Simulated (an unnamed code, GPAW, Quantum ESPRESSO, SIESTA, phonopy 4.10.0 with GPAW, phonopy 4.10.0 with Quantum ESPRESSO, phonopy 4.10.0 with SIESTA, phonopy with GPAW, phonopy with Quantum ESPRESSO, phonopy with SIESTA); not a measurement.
# BiP (F-43m): frozen phonons in the unit cell

Wanted: relaxed cell and Γ modes of BiP (F-43m), from more than one program.

Method: DFT LDA, scalar-relativistic, plane waves, JTH PAW pseudopotentials (first level), in Quantum ESPRESSO 7.5.

Most raw output is cut from this account.

The structure was built from a prototype and need not be the compound's stable phase.

### 1. The starting structure

Symmetry: F-43m, No. 216, cubic system. The conventional cell has a = 6.469 Å, b = 6.469 Å, c = 6.469 Å, α = 90.00°, β = 90.00°, γ = 90.00°. Nearest to Bi lie 4 P at 2.80 Å. Nearest to P lie 4 Bi at 2.80 Å. Farther neighbours are not listed.

### 2. A probe with smearing

A cheap run with smearing and empty bands tells whether the crystal has a gap, which sets the smearing width and the k meshes later on.

This step: DFT LDA, scalar-relativistic, plane waves, PAW; PAW set soft_1 (unnamed code).

input.yaml

```yaml
crystal:
  lattice:
    - [0.0, 3.23455, 3.23455]
    - [3.23455, 0.0, 3.23455]
    - [3.23455, 3.23455, 0.0]
  atoms:
    - { symbol: Bi, position: [0.0, 0.0, 0.0] }
    - { symbol: P, position: [0.25, 0.25, 0.25] }
kpoints:
  mp_grid: { grid: [6, 6, 6] }
hamiltonian:
  xc: lda
  pseudopotentials: { kind: paw, paw: { folder: soft_1 }, xc_functional: pbe }
scf:
  occupations: { method: gaussian, width: 0.1 }
output:
  forces: true
  stress: true
  eigenvalues: true
```

Run with:

```sh
$ dft run input.yaml --threads 4 --pin off --max-ram 9216MiB --backend cpu --events-out ev --progress --plain --runs-dir out
```

Elapsed: 0.96 s, on 4 threads of Intel Xeon at 2.70GHz, shared host; peak memory 0.34 GiB.

Numbers from this step:

- pressure: -2.029 GPa
- volume per atom: 33.84 Å³
- gap on the k-mesh: 0 eV

No gap opens on this mesh, so smearing is kept; the start stands at -2.0 GPa.

### 3. The level's own cell, Quantum ESPRESSO LDA

A level has its own equilibrium cell, which is sought here; levels that aren't relaxed below take the first one's cell. Plane waves with JTH PAW potentials: the basis doesn't move with the atoms and converges with the cutoff.

This step: DFT LDA, scalar-relativistic, plane waves, JTH PAW pseudopotentials (Quantum ESPRESSO 7.5).

relax.py

```python
import os
import numpy as np
from ase.io import read, write
from ase.calculators.espresso import Espresso, EspressoProfile
from ase.constraints import FixSymmetry
from ase.optimize import BFGS
from ase.filters import FrechetCellFilter

def calculator(label):
    return Espresso(profile=EspressoProfile(command='mpirun -n 4 pw.x -nk 4', pseudo_dir=os.path.abspath('pseudo')), directory=label,
                    pseudopotentials={'Bi': 'Bi.upf', 'P': 'P.upf'}, kpts=(12, 12, 12),
                    input_data=dict(ecutwfc=54.0, ecutrho=270.0, occupations='smearing', smearing='fd', degauss=0.00735, conv_thr=1e-10,
                                    mixing_beta=0.7, electron_maxstep=200, tprnfor=True, tstress=True))

atoms = read('POSCAR')
atoms.set_constraint(FixSymmetry(atoms, symprec=1e-3))
atoms.calc = calculator('relax')
opt = BFGS(FrechetCellFilter(atoms), trajectory='relax.traj')
if not opt.run(fmax=0.002, steps=80):
    raise RuntimeError('relaxation not converged')
print('cell', atoms.cell.cellpar().round(4), 'volume per atom', round(atoms.get_volume() / len(atoms), 4))
```

POSCAR

```
Bi P 
 1.0000000000000000
     0.0000000000000000    3.2345500000000000    3.2345500000000000
     3.2345500000000000    0.0000000000000000    3.2345500000000000
     3.2345500000000000    3.2345500000000000    0.0000000000000000
 Bi  P  
   1   1
Direct
  0.0000000000000000  0.0000000000000000 -0.0000000000000000
  0.2500000000000000  0.2500000000000000  0.2500000000000000
```

Run with:

```sh
$ python relax.py
```

Step by step:

```csv
step,energy less that of the first step (eV),volume (Å³)
1,0.0000,67.68
2,-0.0099,66.91
3,-0.0248,63.76
4,-0.0251,63.94
```

```
conventional cell, symmetrised  before  after  change
                         a (Å)   6.469  6.347  -1.9 %
                         b (Å)   6.469  6.347  -1.9 %
                         c (Å)   6.469  6.347  -1.9 %
              volume (Å³/atom)   33.84  31.97  -5.5 %
```

Final coordinates:

```
Bi P
1.0
     0.00000    3.17374    3.17374
     3.17374    0.00000    3.17374
     3.17374    3.17374    0.00000
Bi P
1 1
Direct
  0.00000 0.00000 0.00000
  0.25000 0.25000 0.25000
```

Numbers from this step:

```
volume per atom : 31.97 Å³
```

The cutoff is raised for this step, since the stress converges more slowly than the forces and a low one would shrink the cell.

### 4. Displaced cells, Quantum ESPRESSO LDA (own cell)

At the zone centre all cells move alike, so single atoms of the unit cell are moved, by 0.03 Å along the few directions that symmetry leaves unlike.

forces.py

```python
import os
import numpy as np
from ase.io import read, write
from ase.calculators.espresso import Espresso, EspressoProfile
from glob import glob

def calculator(label):
    return Espresso(profile=EspressoProfile(command='mpirun -n 4 pw.x -nk 4', pseudo_dir=os.path.abspath('pseudo')), directory=label,
                    pseudopotentials={'Bi': 'Bi.upf', 'P': 'P.upf'}, kpts=(12, 12, 12),
                    input_data=dict(ecutwfc=40.0, ecutrho=200.0, occupations='smearing', smearing='fd', degauss=0.00735, conv_thr=1e-10,
                                    mixing_beta=0.7, electron_maxstep=200, tprnfor=True, tstress=False))

forces = []
for name in sorted(glob('POSCAR-*')):
    atoms = read(name, format='vasp')
    atoms.calc = calculator(name.replace('POSCAR', 'disp'))
    forces.append(atoms.get_forces())
    print(name, 'energy', round(atoms.get_potential_energy(), 6), 'eV  largest force', round(float(abs(forces[-1]).max()), 5), 'eV/A', flush=True)
np.save('forces.npy', np.array(forces))
```

POSCAR

```
Bi P 
 1.0000000000000000
     0.0000000000000000    3.1737410999999995    3.1737411000000004
     3.1737411000000000    0.0000000000000000    3.1737411000000000
     3.1737411000000000    3.1737410999999991    0.0000000000000000
 Bi  P  
   1   1
Direct
  0.0000000000000000  0.0000000000000000  0.0000000000000000
  0.2499999999999999  0.2500000000000001  0.2500000000000000
```

displace.py

```python
import phonopy
from phonopy.interface.calculator import read_crystal_structure, write_supercells_with_displacements

cell, info = read_crystal_structure('POSCAR', interface_mode='vasp')
ph = phonopy.Phonopy(cell, supercell_matrix=[1, 1, 1], primitive_matrix='P')
ph.generate_displacements(distance=0.03)
write_supercells_with_displacements('vasp', ph.supercell, ph.supercells_with_displacements)
ph.save('phonopy_disp.yaml')
print(len(ph.supercells_with_displacements), 'displaced supercells of', len(ph.supercell), 'atoms')
```

Run with:

```sh
$ python displace.py
$ python forces.py
```

The largest force component is 0.11 eV/Å. The forces are taken at 40 Ry, well under the cutoff of the relaxation, so they carry a larger basis error.

### 5. Force constants by phonopy, Quantum ESPRESSO LDA (own cell)

Forces over shifts give the constants, symmetry fills in the rest, and the drift of the forces is removed so that the acoustic modes vanish at Γ.

phonons.py

```python
import numpy as np
import phonopy

ph = phonopy.load('phonopy_disp.yaml', produce_fc=False, is_nac=False)
f = np.load('forces.npy')
ph.forces = f - f.mean(axis=1, keepdims=True)
ph.produce_force_constants()
ph.symmetrize_force_constants()
ph.run_qpoints([[0, 0, 0]])
print('THz', np.round(ph.qpoints.frequencies[0], 3))
ph.set_irreps([0, 0, 0], degeneracy_tolerance=0.05)
ph.show_irreps()
```

Run with:

```sh
$ python phonons.py
```

Worked out from the results:

* highest optical zone-centre mode (no LO-TO term): 230.1 cm⁻¹
* lowest optical zone-centre mode: 230.1 cm⁻¹

No LO-TO term; unit eigenvectors of the mass-weighted matrix. Modes at Γ, with each element's share of the kinetic energy:

| mode | frequency (cm⁻¹) | symmetry | Bi % | P % |
| --- | --- | --- | --- | --- |
| 1 | 0.0 | T2 | 87 | 13 |
| 2 | 0.0 | T2 | 87 | 13 |
| 3 | 0.0 | T2 | 87 | 13 |
| 4 | 230.1 | T2 | 13 | 87 |
| 5 | 230.1 | T2 | 13 | 87 |
| 6 | 230.1 | T2 | 13 | 87 |

Displacements in mode 6 (230.1 cm⁻¹), the largest set to 1:
```
Bi1  0.00 -0.15  0.00
P2   0.00  1.00  0.00
```

The lowest optical mode at Γ lies at 230 cm⁻¹.

### 6. Relaxing the cell, GPAW LDA

A level has its own equilibrium cell, which is sought here; levels that aren't relaxed below take the first one's cell. Plane waves don't move with the atoms and converge with the cutoff; the PAW setups add fixed atomic parts.

This step: DFT LDA, scalar-relativistic, plane waves, GPAW PAW setups (GPAW 26.7.0).

relax.py

```python
import os
import numpy as np
from ase.io import read, write
from gpaw import GPAW, PW, FermiDirac
from ase.constraints import FixSymmetry
from ase.optimize import BFGS
from ase.filters import FrechetCellFilter

def calculator(label):
    return GPAW(mode=PW(650), xc='LDA', kpts={'size': (12, 12, 12), 'gamma': True}, occupations=FermiDirac(0.1),
                convergence={'forces': 1e-4, 'density': 1e-7}, maxiter=200, txt=label + '.txt')

atoms = read('POSCAR')
atoms.set_constraint(FixSymmetry(atoms, symprec=1e-3))
atoms.calc = calculator('relax')
opt = BFGS(FrechetCellFilter(atoms), trajectory='relax.traj')
if not opt.run(fmax=0.002, steps=80):
    raise RuntimeError('relaxation not converged')
print('cell', atoms.cell.cellpar().round(4), 'volume per atom', round(atoms.get_volume() / len(atoms), 4))
```

POSCAR is that of step 4.

Run with:

```sh
$ mpirun -n 4 gpaw python relax.py
```

Step by step:

| step | energy less that of the first step (eV) | volume (Å³) |
| --- | --- | --- |
| 1 | 0.0000 | 63.94 |
| 2 | 0.0000 | 63.98 |
| 3 | -0.0001 | 64.13 |

```csv
"conventional cell, symmetrised",before,after,change
a (Å),6.347,6.354,+0.1 %
b (Å),6.347,6.354,+0.1 %
c (Å),6.347,6.354,+0.1 %
volume (Å³/atom),31.97,32.07,+0.3 %
```

Final coordinates:

```cif
data_structure
_symmetry_space_group_name_H-M 'P 1'
_symmetry_Int_Tables_number 1
_cell_length_a 4.4929
_cell_length_b 4.4929
_cell_length_c 4.4929
_cell_angle_alpha 60.000
_cell_angle_beta 60.000
_cell_angle_gamma 60.000
_cell_volume 64.13
loop_
_atom_site_label
_atom_site_type_symbol
_atom_site_fract_x
_atom_site_fract_y
_atom_site_fract_z
_atom_site_occupancy
Bi1 Bi 0.00000 0.00000 0.00000 1
P2 P 0.25000 0.25000 0.25000 1
```

Worked out from the results:

- volume per atom: 32.07 Å³

Its volume is 0.3 % above that of the first level. The cutoff is raised for this step, since the stress converges more slowly than the forces and a low one would shrink the cell.

### 7. Displaced cells, GPAW LDA (own cell)

forces.py

```python
import os
import numpy as np
from ase.io import read, write
from gpaw import GPAW, PW, FermiDirac
from glob import glob
from ase.parallel import parprint, world

def calculator(label):
    return GPAW(mode=PW(600), xc='LDA', kpts={'size': (12, 12, 12), 'gamma': True}, occupations=FermiDirac(0.1),
                convergence={'forces': 1e-4, 'density': 1e-7}, maxiter=200, txt=label + '.txt')

forces = []
for name in sorted(glob('POSCAR-*')):
    atoms = read(name, format='vasp')
    atoms.calc = calculator(name.replace('POSCAR', 'disp'))
    forces.append(atoms.get_forces())
    parprint(name, 'energy', round(atoms.get_potential_energy(), 6), 'eV  largest force', round(float(abs(forces[-1]).max()), 5), 'eV/A', flush=True)
if world.rank == 0:
    np.save('forces.npy', np.array(forces))
```

POSCAR

```
Bi P 
 1.0000000000000000
     0.0000000000000000    3.1769709000000019    3.1769709000000010
     3.1769709000000002    0.0000000000000000    3.1769709000000010
     3.1769709000000006    3.1769709000000024    0.0000000000000000
 Bi  P  
   1   1
Direct
  0.0000000000000000  0.0000000000000000  0.0000000000000000
  0.2499999999999999  0.2500000000000001  0.2500000000000001
```

displace.py is that of step 4.

Run with:

```sh
$ python displace.py
$ mpirun -n 4 gpaw python forces.py
```

Worked out from the results:

* net force left over, by displaced cell: 0, 0 eV/Å

The largest force component is 0.11 eV/Å.

### 8. From forces to phonons, GPAW LDA (own cell)

phonons.py is that of step 5.

Run with:

```sh
$ python phonons.py
```

Numbers from this step:

| Property | Result |
| --- | --- |
| highest optical zone-centre mode (no LO-TO term) | 228.0 cm⁻¹ |
| lowest optical zone-centre mode | 228.0 cm⁻¹ |

No LO-TO term; unit eigenvectors of the mass-weighted matrix. Modes at Γ, with each element's share of the kinetic energy:

```
mode  frequency (cm⁻¹)  symmetry  Bi %  P %
   1               0.0        T2    87   13
   2               0.0        T2    87   13
   3               0.0        T2    87   13
   4             228.0        T2    13   87
   5             228.0        T2    13   87
   6             228.0        T2    13   87
```

The highest optical mode goes from 230.1 cm⁻¹ in the first level to 228.0 cm⁻¹, in a cell 0.3 % larger, which alone would push it that way.

### 9. The two compared: Quantum ESPRESSO LDA JTH PAW 40 (own cell) and GPAW LDA 600 (own cell)

Modes are matched by rank at each shared wavevector, so modes of unlike symmetry can be paired where their order differs.

Numbers from this step:

```
root-mean-square difference : 2.12 cm⁻¹
largest difference          : 2.12 cm⁻¹
```

Mode numbers are those of the first run; the acoustic modes at Γ are left out. Frequencies side by side, by row:

```csv
q (reciprocal lattice),mode,Quantum ESPRESSO LDA JTH PAW 40 (own cell) (cm⁻¹),GPAW LDA 600 (own cell) (cm⁻¹)
0 0 0,4,230.1,228
0 0 0,5,230.1,228
0 0 0,6,230.1,228
```

The largest difference on the solved modes is 2.1 cm⁻¹, 0.92 % of the first level's highest frequency.

### 10. The level's own cell, SIESTA LDA DZP

A level has its own equilibrium cell, which is sought here; levels that aren't relaxed below take the first one's cell. Strictly confined atomic orbitals (DZP) keep the basis small; forces then carry an error of the basis and a ripple from the real-space grid.

This step: DFT LDA, numerical atomic orbitals (DZP), PseudoDojo norm-conserving pseudopotentials converted to PSML (SIESTA 5.4.2).

relax.py

```python
import os
import numpy as np
from ase.io import read, write
from ase.units import Rydberg
from ase.calculators.siesta import Siesta
from ase.calculators.siesta.parameters import Species
from ase.constraints import FixSymmetry
from ase.optimize import BFGS
from ase.filters import FrechetCellFilter

def calculator(label):
    return Siesta(label='siesta', directory=label, command='mpirun -n 4 siesta < PREFIX.fdf > PREFIX.out', xc='PW92', basis_set='DZP',
                  energy_shift=0.02 * Rydberg, mesh_cutoff=800 * Rydberg, spin='non-polarized', pseudo_path=os.path.abspath('pseudo'), symlink_pseudos=True,
                  species=[Species(symbol=e, basis_set='DZP', pseudopotential=e + '.psml') for e in ['Bi', 'P']],
                  fdf_arguments={'kgrid.MonkhorstPack': ['12 0 0 0.0', '0 12 0 0.0', '0 0 12 0.0'], 'SCF.DM.Tolerance': 1e-6, 'MaxSCFIterations': 200, 'SCF.MustConverge': True,
                                 'ElectronicTemperature': '0.1 eV', 'SCF.Mixer.Weight': 0.2, 'SCF.Mixer.History': 8, 'Diag.ParallelOverK': True,
                                 'Grid.CellSampling': ['0.5 0.5 0.0', '0.5 0.0 0.5', '0.0 0.5 0.5']})

atoms = read('POSCAR')
atoms.set_constraint(FixSymmetry(atoms, symprec=1e-3))
atoms.calc = calculator('relax')
opt = BFGS(FrechetCellFilter(atoms), trajectory='relax.traj')
if not opt.run(fmax=0.002, steps=80):
    raise RuntimeError('relaxation not converged')
print('cell', atoms.cell.cellpar().round(4), 'volume per atom', round(atoms.get_volume() / len(atoms), 4))
```

POSCAR

```
Bi P 
 1.0000000000000000
     0.0000000000000000    3.1737410999999995    3.1737411000000004
     3.1737411000000000    0.0000000000000000    3.1737411000000000
     3.1737411000000000    3.1737410999999991    0.0000000000000000
 Bi  P  
   1   1
Direct
  0.0000000000000000  0.0000000000000000  0.0000000000000000
  0.2499999999999999  0.2500000000000001  0.2500000000000000
```

Run with:

```sh
$ python relax.py
```

The steps of the relaxation:

| step | energy less that of the first step (eV) | largest force (eV/Å) | volume (Å³) |
| --- | --- | --- | --- |
| 1 | 0.0000 | 0.0012 | 63.94 |
| 2 | -0.0043 | 0.0010 | 63.48 |
| 3 | -0.0099 | 0.0010 | 62.07 |
| 4 | -0.0099 | 0.0010 | 62.11 |

| conventional cell, symmetrised | before | after | change |
| --- | --- | --- | --- |
| a (Å) | 6.347 | 6.286 | -1.0 % |
| b (Å) | 6.347 | 6.286 | -1.0 % |
| c (Å) | 6.347 | 6.286 | -1.0 % |
| volume (Å³/atom) | 31.97 | 31.06 | -2.9 % |

The relaxed structure:

```cif
data_structure
_symmetry_space_group_name_H-M 'P 1'
_symmetry_Int_Tables_number 1
_cell_length_a 4.4452
_cell_length_b 4.4452
_cell_length_c 4.4452
_cell_angle_alpha 60.000
_cell_angle_beta 60.000
_cell_angle_gamma 60.000
_cell_volume 62.11
loop_
_atom_site_label
_atom_site_type_symbol
_atom_site_fract_x
_atom_site_fract_y
_atom_site_fract_z
_atom_site_occupancy
Bi1 Bi 0.00000 0.00000 0.00000 1
P2 P 0.25000 0.25000 0.25000 1
```

Numbers from this step:

```yaml
volume_per_atom: 31.06 Å³
```

Its volume is 2.9 % below that of the first level.

### 11. Displaced cells, SIESTA LDA DZP (own cell)

forces.py

```python
import os
import numpy as np
from ase.io import read, write
from ase.units import Rydberg
from ase.calculators.siesta import Siesta
from ase.calculators.siesta.parameters import Species
from glob import glob

def calculator(label):
    return Siesta(label='siesta', directory=label, command='mpirun -n 4 siesta < PREFIX.fdf > PREFIX.out', xc='PW92', basis_set='DZP',
                  energy_shift=0.02 * Rydberg, mesh_cutoff=800 * Rydberg, spin='non-polarized', pseudo_path=os.path.abspath('pseudo'), symlink_pseudos=True,
                  species=[Species(symbol=e, basis_set='DZP', pseudopotential=e + '.psml') for e in ['Bi', 'P']],
                  fdf_arguments={'kgrid.MonkhorstPack': ['12 0 0 0.0', '0 12 0 0.0', '0 0 12 0.0'], 'SCF.DM.Tolerance': 1e-6, 'MaxSCFIterations': 200, 'SCF.MustConverge': True,
                                 'ElectronicTemperature': '0.1 eV', 'SCF.Mixer.Weight': 0.2, 'SCF.Mixer.History': 8, 'Diag.ParallelOverK': True,
                                 'Grid.CellSampling': ['0.5 0.5 0.0', '0.5 0.0 0.5', '0.0 0.5 0.5']})

forces = []
for name in sorted(glob('POSCAR-*')):
    atoms = read(name, format='vasp')
    atoms.calc = calculator(name.replace('POSCAR', 'disp'))
    forces.append(atoms.get_forces())
    print(name, 'energy', round(atoms.get_potential_energy(), 6), 'eV  largest force', round(float(abs(forces[-1]).max()), 5), 'eV/A', flush=True)
np.save('forces.npy', np.array(forces))
```

POSCAR

```
Bi P 
 1.0000000000000000
     0.0000000000000000    3.1432426000000007    3.1432426000000002
     3.1432426000000002    0.0000000000000000    3.1432425999999998
     3.1432426000000002    3.1432426000000007    0.0000000000000000
 Bi  P  
   1   1
Direct
  0.0000000000000000  0.0000000000000000 -0.0000000000000000
  0.2500000000000000  0.2500000000000000  0.2500000000000000
```

displace.py is that of step 7.

Run with:

```sh
$ python displace.py
$ python forces.py
```

Worked out from the results:

- net force left over, by displaced cell: 6.40e-4, 4.60e-4 eV/Å

The largest force component is 0.13 eV/Å.

### 12. Force constants by phonopy, SIESTA LDA DZP (own cell)

phonons.py is that of step 8.

Run with:

```sh
$ python phonons.py
```

Worked out from the results:

| Property | Result |
| --- | --- |
| highest optical zone-centre mode (no LO-TO term) | 248.9 cm⁻¹ |
| lowest optical zone-centre mode | 248.9 cm⁻¹ |

No LO-TO term; unit eigenvectors of the mass-weighted matrix. Modes at Γ, with each element's share of the kinetic energy:

```csv
mode,frequency (cm⁻¹),symmetry,Bi %,P %
1,0.0,T2,87,13
2,0.0,T2,87,13
3,0.0,T2,87,13
4,248.9,T2,13,87
5,248.9,T2,13,87
6,248.9,T2,13,87
```

The highest optical mode goes from 230 cm⁻¹ in the first level to 249 cm⁻¹, in a cell 2.9 % smaller, which alone would push it that way.

### 13. Side by side: Quantum ESPRESSO LDA JTH PAW 40 (own cell) and SIESTA LDA DZP (own cell)

The SIESTA run has an energy shift of 0.02 Ry.

Worked out from the results:

* root-mean-square difference: 18.8 cm⁻¹
* largest difference: 18.8 cm⁻¹

Optical modes, paired by symmetry label. Frequencies side by side, by row:

```
q (reciprocal lattice)  mode  Quantum ESPRESSO LDA JTH PAW 40 (own cell) (cm⁻¹)  SIESTA LDA DZP (own cell) (cm⁻¹)
                 0 0 0     4                                              230.1                             248.9
                 0 0 0     5                                              230.1                             248.9
                 0 0 0     6                                              230.1                             248.9
```

The largest difference on the solved modes is 18.8 cm⁻¹, 8.2 % of the first level's highest frequency, on a mode that goes from 230 to 249 cm⁻¹. With one functional a miss of this size is no scatter between programs: it points to the atomic-orbital basis or the pseudopotentials of the second run.

(Continued in part 2 of 2.)

[Host names and launcher messages were left out of these logs when they were recorded.]

[Logs are printed without paths, hosts, clocks, repeated set-up lines and the standing remarks that a program may print on its own settings, such as how far it seeks lower states.]

[Hosts, paths, dates, database ids (printed as entryN), source tags and the programs' standing remarks are cut or masked in the printed files.]
